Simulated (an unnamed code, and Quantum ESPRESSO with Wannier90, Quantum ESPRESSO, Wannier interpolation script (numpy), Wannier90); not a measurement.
# 2H CoCl2 monolayer in the unnamed code and in Quantum ESPRESSO with Wannier90

Aim: run one cell of 2H CoCl2 monolayer through two programs and see how far the Hall conductivities agree, and at what cost.

Program: unnamed code, and Quantum ESPRESSO with Wannier90. Level of theory: PBE, plane waves, spinors with spin–orbit coupling; Wannier interpolation. Results are calculated unless marked as measured.

## Step 1: Set-up

The cell holds 3 atoms: 1 Co and 2 Cl. Cell: a = 2.905 Å, b = 2.905 Å, c = 15.950 Å, α = 90.0°, β = 90.0°, γ = 120.0°. own sheet built from covalent radii, 13 A of vacuum; start for a relaxation. Vacuum lies along c.

As a file:

```cif
data_structure
_symmetry_space_group_name_H-M 'P 1'
_symmetry_Int_Tables_number 1
_cell_length_a 2.9047
_cell_length_b 2.9047
_cell_length_c 15.9500
_cell_angle_alpha 90.000
_cell_angle_beta 90.000
_cell_angle_gamma 120.000
_cell_volume 116.55
loop_
_atom_site_label
_atom_site_type_symbol
_atom_site_fract_x
_atom_site_fract_y
_atom_site_fract_z
_atom_site_occupancy
Co1 Co 0.00000 0.00000 0.50000 1
Cl2 Cl 0.33333 0.66667 0.59257 1
Cl3 Cl 0.33333 0.66667 0.40743 1
```

 

## Step 2: Coarse relaxation

The built sheet is only a guess, so atoms and in-plane cell are relaxed first, cheaply: no spin–orbit coupling and a coarse mesh. The height of the cell is held.

Contents of input.yaml:

```yaml
crystal:
  lattice:
    - [2.90472, 0.0, 0.0]
    - [-1.45236, 2.515561, 0.0]
    - [0.0, 0.0, 15.95]
  atoms:
    - { symbol: Co, position: [0.0, 0.0, 0.5], spin: 3.0 }
    - { symbol: Cl, position: [0.33333333, 0.66666667, 0.59257106] }
    - { symbol: Cl, position: [0.33333333, 0.66666667, 0.40742894] }
magnetization:
  spin_polarized: true
kpoints:
  mp_grid: { grid: [7, 7, 1] }
scf:
  occupations: { method: fermi_dirac, width: 0.05 }
  max_iter: 100
  lower_state_search: "off"
hamiltonian:
  xc: pbe
  pseudopotentials: { kind: paw, paw: { folder: soft_1 } }
relax:
  adjacent_minimum: "off"
  f_tol: 0.05
  max_steps: 40
  cell: { fix: [c, alpha, beta] }
```

The run is started by

```sh
$ dft run input.yaml --threads 4 --pin off --max-ram 10240MiB --backend cpu --events-out ev --progress --plain --runs-dir out
```

Numbers of over 12 decimals in the logs are rounded to 6 here.

What it wrote:

```text
Engine: dft, aarch64-unknown-linux-gnu
Pseudopotentials: kind: paw
Pseudopotential: Co, paw, valence charge 17, recommended cutoff 420 eV (normal), soft_1/Co.paw
Pseudopotential: Cl, paw, valence charge 7, recommended cutoff 420 eV (normal), soft_1/Cl.paw
Functional definition: PBE
  parameter kappa = 0.804
  parameter beta = 0.066725
[...]
cell:  # Å, volume = 157.5201 Å³
    - [3.376933, 0, 0]
    - [-1.688466, 2.924509, 0]
    - [0, 0, 15.95]
  atoms:
    - { symbol: Co, position: [3.7007434429898756e-17, 3.2895496857430816e-17, 0.5] }
    - { symbol: Cl, position: [0.333333, 0.666667, 0.593697] }
    - { symbol: Cl, position: [0.333333, 0.666667, 0.406303] }
[key lines of the parts left out:]
SCF converged after 11 iterations
Magnetization: 3.0000 μB (17.0000 up, 14.0000 down)
Free energy (F): -7286.394253 eV
Fermi energy:    -1.239326 eV
P = ⅓ Tr σ = -0.0025 GPa (-0.025 kbar)
```

Wall time 12 s (4 threads of Arm Neoverse V2, shared host); peak memory 0.42 GiB.

The steps of the relaxation:

```csv
step,energy less that of the first step (eV),largest force component (eV/Å),pressure (GPa),volume (Å³)
1,0.0000,2.4160,13.68,116.55
2,-0.9406,1.1310,6.95,128.47
3,-1.3984,0.3571,2.78,140.77
4,-1.5350,0.1836,0.52,152.74
5,-1.5400,0.0205,0.03,154.30
6,-1.5400,0.0007,-0.03,154.48
7*,-1.5715,0.0044,0.32,154.48
8,-1.5757,0.0065,0.08,156.89
9,-1.5758,0.0001,0.00,157.52
10*,-1.5761,0.0001,0.00,157.52
```

Relaxation steps marked * repeat the geometry before them on a plane-wave basis chosen anew for their cell, so energy and pressure can jump there.

The run keeps the 12 symmetry operations that it works with, so distortions that break them were not tested.

```csv
cell as run,before,after,change
a (Å),2.905,3.377,+16.3 %
b (Å),2.905,3.377,+16.3 %
```

The atoms that moved most (Å, along periodic axes as changes of fractional coordinates times the final cell, across vacuum about the mean position):

```csv
atom,dx,dy,dz,length
Cl2,0.000,0.000,0.018,0.018
Cl3,0.000,0.000,-0.018,0.018
```

Final coordinates:

```cif
data_structure
_symmetry_space_group_name_H-M 'P 1'
_symmetry_Int_Tables_number 1
_cell_length_a 3.3769
_cell_length_b 3.3769
_cell_length_c 15.9500
_cell_angle_alpha 90.000
_cell_angle_beta 90.000
_cell_angle_gamma 120.000
_cell_volume 157.52
loop_
_atom_site_label
_atom_site_type_symbol
_atom_site_fract_x
_atom_site_fract_y
_atom_site_fract_z
_atom_site_occupancy
Co1 Co 0.00000 0.00000 0.50000 1
Cl2 Cl 0.33333 0.66667 0.59370 1
Cl3 Cl 0.33333 0.66667 0.40630 1
```

## Step 3: Relaxation

A finer mesh and a tighter force limit finish the relaxation; a new start also renews the basis for the changed cell.

input.yaml, the sections that differ from step 2:

```yaml
crystal:
  lattice:
    - [3.3769326168, 0.0, 0.0]
    - [-1.6884663084, 2.924509433, 0.0]
    - [0.0, 0.0, 15.95]
  atoms:
    - { symbol: Co, position: [0.0, 0.0, 0.5], spin: 3.0 }
    - { symbol: Cl, position: [0.3333333333, 0.6666666667, 0.5936965147] }
    - { symbol: Cl, position: [0.3333333333, 0.6666666667, 0.4063034853] }
kpoints:
  mp_grid: { grid: [8, 8, 1] }
relax:
  adjacent_minimum: "off"
  f_tol: 0.01
  max_steps: 60
  cell: { fix: [c, alpha, beta] }
# magnetization, scf, hamiltonian: as in step 2
```

What it wrote:

```text
[...]
Crystal: 3 atoms, lattice volume = 157.520 Å³
Basis set: ecut = 420 eV, 3113 PW (Γ), exchange–correlation on 48×48×216 points (8 copies of the dense FFT grid, shifted against one another)
Bands: 21, of which v1, the nominal top of the filled ones, is band 16 counted from 1 (15 counted from 0)
Symmetry: 12 space group operations
[...]
--- Relaxed structure (1 steps of the walk, 1 accepted, 1 SCFs on fresh bases) ---
[...]
cell:  # Å, volume = 157.5201 Å³
    - [3.376933, 0.0, 0.0]
    - [-1.688466, 2.924509, 0.0]
    - [0.0, 0.0, 15.95]
  atoms:
    - { symbol: Co, position: [0.0, -2.8783559898885975e-17, 0.5] }
    - { symbol: Cl, position: [0.333333, 0.666667, 0.593697] }
    - { symbol: Cl, position: [0.333333, 0.666667, 0.406303] }
[key lines of the parts left out:]
SCF converged after 8 iterations
Magnetization: 3.0000 μB (17.0000 up, 14.0000 down)
Free energy (F): -7286.394308 eV
Fermi energy:    -1.238193 eV
P = ⅓ Tr σ = -0.0031 GPa (-0.031 kbar)
```

Elapsed: 3.3 s, on 4 threads; peak memory 0.41 GiB.

Little changed from the start: no atom moved by 0.005 Å and no cell edge by 0.1 %.

The relaxations use PAW potentials, the runs below norm-conserving ones.

## Step 4: Self-consistent run, the unnamed code

Without spin–orbit coupling the anomalous Hall conductivity of a collinear magnet vanishes, so the run uses two-component states. It also sets the energy scale for the windows of the Wannier step. With the coupling on, the direction of the moments lowers the symmetry and decides which components may be finite. A path through the zone is solved too, as a test for the model.

Starting order: parallel moments, majority spin along (0.00, 0.00, 1.00).

Contents of input.yaml:

```yaml
crystal:
  lattice:
    - [3.3769326168, 0.0, 0.0]
    - [-1.6884663084, 2.924509433, 0.0]
    - [0.0, 0.0, 15.95]
  atoms:
    - { symbol: Co, position: [0.0, 0.0, 0.5], spin: 3.0, spin_axis: [0.0, 0.0, 1.0] }
    - { symbol: Cl, position: [0.3333333333, 0.6666666667, 0.5936965147] }
    - { symbol: Cl, position: [0.3333333333, 0.6666666667, 0.4063034853] }
kpoints:
  mp_grid: { grid: [7, 7, 1] }
  band_path:
    path:
      - [0.0, 0.0, 0.0]
      - [0.5, 0.0, 0.0]
      - [0.3333333333, 0.3333333333, 0.0]
      - [0.0, 0.0, 0.0]
    npoints: 15
scf:
  occupations: { method: fermi_dirac, width: 0.05 }
  n_extra_bands: 7
  max_iter: 120
  lower_state_search: "off"
hamiltonian:
  xc: pbe
  pseudopotentials: { kind: nc_fr }
magnetization:
  noncollinear: true
  spin_orbit: true
basis:
  ecutwfc: 1040.0
output:
  write_bands: true
  eigenvalues: true
checkpoint:
  write: ck
```

What it wrote:

```text
Warning: basis.ecutwfc = 1040 eV is below the records' recommended 1306.14654 eV, and the density's cutoff is lower with it unless basis.ecutrho_ratio is high enough to keep the records' density cutoff: compare with a run at a higher cutoff
[...]
Crystal: 3 atoms, lattice volume = 157.520 Å³
Basis set: ecut = 1040 eV, 11945 PW (Γ)
[...]
k-point 0: bands = [... 27 lower, -2.3923, -2.3877, -2.0103, -0.9212, -0.8487, -0.6158, -0.5345, 2.0723, ... 3 higher]
  k-point 1: bands = [... 27 lower, -2.5973, -2.4668, -2.0802, -1.0591, -0.9659, -0.6245, -0.4247, 2.7786, ... 3 higher]
  k-point 2: bands = [... 27 lower, -2.8410, -2.3864, -2.2178, -1.2310, -1.1327, -0.4324, -0.1820, 3.5378, ... 3 higher]
  k-point 11: bands = [... 27 lower, -2.7900, -2.3799, -1.9795, -1.6135, -1.0011, -0.2147, -0.0186, 3.6155, ... 3 higher]
[key lines of the parts left out:]
SCF converged after 15 iterations
Magnetization: |M| = 2.9958 μB,  M = (-0.0000, +0.0000, +2.9958) μB
Free energy (F): -5057.355970 eV
Fermi energy:    -1.181526 eV
```

Elapsed: 62 s, on 4 threads; peak memory 1.8 GiB; 4.1 min of CPU time.

Read from the output:

```
Fermi energy  : -1.182 eV
magnetization : 2.996 μB
```

The run ends ferromagnetic, in the typed pattern.

The cutoff lies under the one recommended for these potentials, to save time; total energies need not be converged at it.

## Step 5: Topological invariants

The run restarts from the converged density, follows the filled states over planes of the zone, and reads parities where the symmetry of the state allows it.

input.yaml, the sections that differ from step 4:

```yaml
kpoints:
  mp_grid: { grid: [7, 7, 1] }
checkpoint:
  read: ck
output:
  topological_invariants: true
# crystal, scf, hamiltonian, magnetization, basis: as in step 4
```

What it wrote:

```text
[...]
Crystal: 3 atoms, lattice volume = 157.520 Å³
Basis set: ecut = 1040 eV, 11945 PW (Γ)
Bands: 38, of which v1, the nominal top of the filled ones, is band 31 counted from 1 (30 counted from 0)
Symmetry: 6 space group operations + 6 with time reversal
[...]
k-points: 12 of 49 (time reversal used)
[...]
smallest direct gap kept (no minimum is searched for): 0.0389 eV, known to 6.1e-3 eV, at k = (0.3839, 0.6696, 0.0000) in reciprocal vectors
  plane       C
  k3 = 0      –   in a cell that reaches it, or an image of one, bands 31 and 32 are not found separated: smallest gap kept 0.0389 eV, known to 6.1e-3 eV, at k = (0.3839, 0.6696, 0.0000) in reciprocal vectors
[key lines of the parts left out:]
Converged-ψ floor refinement (derivative, response, wavefunction or occupation consumer): ⟨swp⟩=9.9  Hψ=2285  notcnv=0
SCF converged after 3 iterations
Magnetization: |M| = 2.9958 μB,  M = (-0.0000, -0.0000, +2.9958) μB
Free energy (F): -5057.355970 eV
Fermi energy:    -1.181544 eV
```

It took 74 s on 4 threads; peak memory 1.8 GiB; 4.6 min of CPU time.

Planes of the zone:

```csv
normal,place,result
b3,centre,bands touch or are unresolved
```

The lowest 31 bands and the next ones touch, or come too close for this mesh to tell, so no index of the whole zone is read.

## Step 6: The Wannier set

The dense sums are done on a tight-binding model made from this coarse mesh. The frozen window covers the Fermi energy, where the model has to be best; the outer window reaches high to give the trial orbitals states to project on.

Trial orbitals: Co 4s, Co 3d, Cl 3s and Cl 3p (28 spinor functions). The windows are counted from the Fermi energy of the run before: outer to 10.3 eV above it, frozen to 3.0 eV.

input.yaml, the sections that differ from step 5:

```yaml
checkpoint:
  read: ck
  post_process_only: true
output:
  wannier:
    kmesh: [5, 5, 1]
    projections:
      - { species: Co, l: s, shell: 4 }
      - { species: Co, l: d, shell: 3 }
      - { species: Cl, l: s, shell: 3 }
      - { species: Cl, l: p, shell: 3 }
    seedname: w
    disentanglement:
      window: [-17.77, 9.17]
      frozen_window: [-17.77, 1.82]
      conv_tol: 1.0e-07
      mix: 1.0
    minimise: true
    stability_check: false
    conv_tol: 1.0e-05
    max_iter: 1500
    write_tb: true
    ahc: { kmesh: [15, 15, 1], sigma_tolerance_s_per_cm: 25.0 }
# crystal, kpoints, scf, hamiltonian, magnetization, basis: as in step 5
```

What it wrote:

```text
[...]
Crystal: 3 atoms, lattice volume = 157.520 Å³
Basis set: ecut = 1040 eV, 11945 PW (Γ)
Bands: 38, of which v1, the nominal top of the filled ones, is band 31 counted from 1 (30 counted from 0)
Symmetry: 6 space group operations + 6 with time reversal
[...]
k-points: 12 of 49 (time reversal used)
Projection manifold: j_resolved (fully-relativistic pseudo-atomic orbitals)
[...]
WARN: <dir> 218 periodic images of 218 elements of H(R) lie 4.88e-4 to 1.95e-3 Å beyond their element's nearest image, near the 9.77e-4 Å window within which an element is shared among its images; whether they share it moves the interpolated H(k) by 5.6e-3 eV (Frobenius norm, root mean square over the Brillouin zone); at the model's own mesh points H(k) does not change
[key lines of the parts left out:]
Magnetization: |M| = 2.9958 μB,  M = (-0.0000, +0.0000, +2.9958) μB
Free energy (F): -5057.355970 eV
Fermi energy:    -1.181526 eV
```

Run time: 51 s. Hardware: 4 threads; peak memory 1.6 GiB.

Numbers from this step:

* gauge-invariant spread: 22.49 Å²
* total spread: 26.28 Å²
* line searches of the spread: 650
* subspace iterations: 43

The run warns that some states missed the solver's threshold; the test on the path below shows whether that reached the model.

(Part 1 of 3 ends here.)

[Logs and program files are shortened in this print: banners, set-up blocks, solver, clock and traceback lines can be left out without a mark of their own.]

[Logs are printed without paths, hosts, clocks, repeated set-up lines and the standing remarks that a program may print on its own settings, such as how far it seeks lower states.]

[Hosts, paths, dates, database ids (printed as entryN), source tags and the programs' standing remarks are cut or masked in the printed files.]

[Where a cell is said to come from a database of computed structures, the database is the Materials Project.]

[Lattice constants of own cells that a recipe calls measured were typed without a cited source.]

[This study's Quantum ESPRESSO runs used version 7.5.]
